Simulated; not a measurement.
## What other settings do to the phonons of NaI(001) slab, 2 layers

Aim: a phonon run on NaI(001) slab, 2 layers at the usual settings, then tests of other inputs against it.

Program: an electronic-structure code. Level of theory: DFT PBE, scalar-relativistic, plane waves, PAW. Results are calculated unless marked as measured.

Report form: the programs' logs are mostly left out.

### Step 1. The starting structure

The cell holds 4 atoms: 2 I and 2 Na. Cell: a = 4.505 Å, b = 4.505 Å, c = 30.270 Å, α = 90.0°, β = 90.0°, γ = 90.0°. Vacuum lies along c.

### Step 2. Zone-centre response

The cell comes from relaxations at this level that are not shown. The zone centre comes first: it holds the modes that light can see, as far as symmetry allows. The response to a homogeneous field gives the Born charges and the dielectric tensor.

input.yaml

```yaml
crystal:
  lattice:
    - [3.1852101154, 3.1852101154, 0.0]
    - [-3.1852101154, 3.1852101154, 0.0]
    - [0.0, 0.0, 30.2699722]
  atoms:
    - { symbol: I, position: [0.5, 0.5, 0.2096104864] }
    - { symbol: I, position: [0.0, 0.0, 0.3267296164] }
    - { symbol: Na, position: [0.0, 0.0, 0.2212997027] }
    - { symbol: Na, position: [0.5, 0.5, 0.3150404001] }
  periodic: [true, true, false]
kpoints:
  mp_grid: { grid: [4, 4, 1] }
hamiltonian:
  xc: pbe
scf:
  occupations: { method: fixed }
output:
  eigenvalues: true
phonons:
  method: dfpt
  dielectric: true
```

Started as:

```console
dft run input.yaml --threads 8 --pin off --max-ram 14336MiB --backend cpu --events-out ev --progress --plain --runs-dir out
```

Elapsed: 64 s, on 8 threads of Arm Neoverse V1, shared host; peak memory 3.8 GiB.

A gap read on the k-mesh alone can miss the band edges.

This step gave:

```
gap on the k-mesh                                       : 3.919 eV
sum-rule residual before enforcement                    : 5.97e-4 eV/Å²
miss of the charge sum rule                             : 0.008303 e
estimated error of the dielectric tensor                : 0.003012
estimated error of the Born charges                     : 0.02158 e
point group                                             : 4/mmm
area per atom                                           : 5.073 Å²
highest optical mode at the zone centre (no LO-TO term) : 143.5 cm⁻¹
lowest optical zone-centre mode                         : 33.12 cm⁻¹
largest Born charge (third of the trace)                : -0.9383 e
```

Without the LO-TO term. Patterns of degenerate modes are one choice out of their space. Modes at Γ, with each element's share of the kinetic energy:

| mode | frequency (cm⁻¹) | symmetry | I % | Na % |
| --- | --- | --- | --- | --- |
| 1 | 0.0 | acoustic | 85 | 15 |
| 2 | 0.0 | acoustic | 85 | 15 |
| 3 | 0.0 | acoustic | 85 | 15 |
| 4 | 33.1 | Eg | 87 | 13 |
| 5 | 33.1 | Eg | 87 | 13 |
| 6 | 56.0 | A1g | 97 | 3 |
| 7 | 108.9 | A1g | 3 | 97 |
| 8 | 118.8 | Eu | 15 | 85 |
| 9 | 118.8 | Eu | 15 | 85 |
| 10 | 122.4 | Eg | 13 | 87 |
| 11 | 122.4 | Eg | 13 | 87 |
| 12 | 143.5 | A2u | 15 | 85 |

Displacements in mode 4 (33.1 cm⁻¹), the largest set to 1:
```
I1   0.45  1.00  0.00
I2  -0.45 -1.00  0.00
Na3  0.41  0.91  0.00
Na4 -0.41 -0.91  0.00
```

Displacements in mode 7 (108.9 cm⁻¹), the largest set to 1:
```
I1   0.00  0.00  0.08
I2   0.00  0.00 -0.08
Na3  0.00  0.00  1.00
Na4  0.00  0.00 -1.00
```

Before it was imposed, the acoustic sum rule was missed by 6.0e-4 eV/Å² and the charge sum rule by 0.0083 e. Small misses are needed for a sound result but don't prove that mesh and cutoff are converged. The lowest optical mode is real, 33.1 cm⁻¹.

### Step 3. The dispersion

Stability and thermal properties need the whole zone. Linear response on a 2×2×1 q mesh gives force constants as far as a supercell of that size would, and the tensors from the zone-centre run are typed in so that the long-range dipole term is interpolated apart.

input.yaml, the sections that differ from step 2:

```yaml
phonons:
  method: dfpt
  qmesh: [2, 2, 1]
  temperatures: { t_max: 1000, t_step: 50 }
  qpath:
    path: [[0.0, 0.0, 0.0], [0.0, 0.5, 0.0], [0.5, 0.5, 0.0], [0.0, 0.0, 0.0]]
    npoints: 10
  isolated: true
  non_analytic_term:
    high_frequency_dielectric_tensor: [[1.524, 0.0, 0.0], [0.0, 1.524, 0.0], [0.0, 0.0, 1.1639]]
    born_effective_charges:
      - { species: I, tensor: [[-1.2491, 0.0, 0.0], [0.0, -1.2491, 0.0], [0.0, 0.0, -0.3166]] }
      - { species: I, tensor: [[-1.2491, 0.0, 0.0], [0.0, -1.2491, 0.0], [0.0, 0.0, -0.3166]] }
      - { species: Na, tensor: [[1.2491, 0.0, 0.0], [0.0, 1.2491, 0.0], [0.0, 0.0, 0.3166]] }
      - { species: Na, tensor: [[1.2491, 0.0, 0.0], [0.0, 1.2491, 0.0], [0.0, 0.0, 0.3166]] }
    source: "zone-centre run at this cell"
# crystal, kpoints, hamiltonian, scf, output: as in step 2
```

Wall time 1.8 min (8 threads); peak memory 4.1 GiB; 13 min of CPU time.

This step gave:

* sum-rule residual before enforcement: 6.11e-4 eV/Å²
* lowest frequency on the path: -1.732 cm⁻¹
* highest frequency on the path or at a solved wavevector: 166.6 cm⁻¹
* mean frequency: 85.2 cm⁻¹
* lowest mode on the q mesh (acoustic modes at Γ apart): 31.32 cm⁻¹
* zero-point energy per atom: 15.91 meV
* heat capacity at 300 K: 24.43 J/(mol atoms K)
* vibrational entropy at 300 K: 51.35 J/(mol atoms K)
* edges of the widest gap between branches, on path and mesh: 75.8, 96.8 cm⁻¹

Frequencies (cm⁻¹) solved at each irreducible wavevector; negative means imaginary. Frequencies by wavevector, by row:

| q in reciprocal lattice units | star | mode 1 | mode 2 | mode 3 | mode 4 | mode 10 | mode 11 | mode 12 |
| --- | --- | --- | --- | --- | --- | --- | --- | --- |
| 0 0 0 | 1 | 0 | 0 | 0 | 33.1 | 122.4 | 122.4 | 143.5 |
| 0 -0.5 0 | 2 | 35.4 | 35.4 | 45.8 | 45.8 | 115.2 | 166.6 | 166.6 |
| -0.5 -0.5 0 | 1 | 31.3 | 31.3 | 44.9 | 44.9 | 123.6 | 129.5 | 129.5 |

Symmetry leaves 3 wavevectors to solve. The lowest mode among them, the acoustic zeros apart, lies at q = (-0.5, -0.5, 0) and is real, 31.3 cm⁻¹.

### Step 4. Test: looser force threshold

The change under test: looser force threshold. Small displacements give small forces, which a loose threshold can swamp. Against the base run the input also has finite displacements, to which this key belongs, in place of linear response, in the unit cell, no typed dielectric and Born tensors and a cap on SCF iterations.

input.yaml, the sections that differ from step 3:

```yaml
scf:
  occupations: { method: fixed }
  max_iter: 90
phonons:
  method: fd
  supercell: [1, 1, 1]
  dr2_threshold: 0.0001
  amplitude: 0.002
# crystal, kpoints, hamiltonian, output: as in step 3
```

Wall time 5.9 s (8 threads); peak memory 1 GiB.

The run finished. A setting was moved off its sound value on purpose, so it serves as a test and not as the result.

The fault put into the input: a force threshold too loose for the displacement.

### Step 5. Test: a typed displacement of 0.08 Å

The change under test: a typed displacement of 0.08 Å. A short step drowns in force noise and a long one picks up anharmonic terms. Against the base run the input also has finite displacements, to which this key belongs, in place of linear response, in the unit cell and no typed dielectric and Born tensors.

input.yaml: that of step 4 with these lines changed.

```diff
@@ -17,3 +17,2 @@
   occupations: { method: fixed }
-  max_iter: 90
 output:
@@ -23,3 +22,2 @@
   supercell: [1, 1, 1]
-  dr2_threshold: 0.0001
-  amplitude: 0.002
+  amplitude: 0.08
```

The job ended after 8.2 s (8 threads; peak memory 1 GiB; 60 s of CPU time).

Numbers from this step:

| Property | Result |
| --- | --- |
| sum-rule residual before enforcement | 1.75e-4 eV/Å² |
| lowest optical zone-centre mode | 33.04 cm⁻¹ |

Without the LO-TO term. Patterns of degenerate modes are one choice out of their space. The modes at Γ (shares of kinetic energy by element, %):

| mode | frequency (cm⁻¹) | symmetry | I % | Na % |
| --- | --- | --- | --- | --- |
| 1 | 0.0 | acoustic | 85 | 15 |
| 2 | 0.0 | acoustic | 85 | 15 |
| 3 | 0.0 | acoustic | 85 | 15 |
| 4 | 33.0 | Eg | 87 | 13 |
| 5 | 33.0 | Eg | 87 | 13 |
| 6 | 55.9 | A1g | 97 | 3 |
| 7 | 108.9 | A1g | 3 | 97 |
| 8 | 119.6 | Eu | 15 | 85 |
| 9 | 119.6 | Eu | 15 | 85 |
| 10 | 123.2 | Eg | 13 | 87 |
| 11 | 123.2 | Eg | 13 | 87 |
| 12 | 143.5 | A2u | 15 | 85 |

With finite displacements and a typed displacement of 0.08 Å in place of linear response, the modes at Γ move by up to 0.8 cm⁻¹.

### Step 6. Summary of results

```
highest optical mode at the zone centre (no LO-TO term), base                           : 144 cm⁻¹
lowest optical zone-centre mode, base                                                   : 33.1 cm⁻¹
highest optical mode at the zone centre (no LO-TO term), a typed displacement of 0.08 Å : 143 cm⁻¹
lowest optical zone-centre mode, a typed displacement of 0.08 Å                         : 33.0 cm⁻¹
```

**Reading.** Of the tests that ran, the largest move (2.7 cm⁻¹) comes with looser force threshold. With finite displacements and looser force threshold in place of linear response, the modes at Γ move by up to 2.7 cm⁻¹, and the result is not to be trusted. With finite displacements and a typed displacement of 0.08 Å in place of linear response, the modes at Γ move by up to 0.8 cm⁻¹. In a sheet or slab the interpolated bending branch near Γ is rough, since the rotational sum rule isn't imposed. Dielectric tensors refer to the cell with its vacuum. Spin-orbit coupling is left out, which can matter for the heavy elements here. The starting cell was built on a prototype and not taken from a measurement. These are harmonic frequencies at zero temperature: anharmonic shifts, linewidths and thermal expansion are left out.

[Logs are printed without paths, hosts, clocks, repeated set-up lines and the standing remarks that a program may print on its own settings, such as how far it seeks lower states.]

[Hosts, paths, dates, database ids (printed as entryN), source tags and the programs' standing remarks are cut or masked in the printed files.]
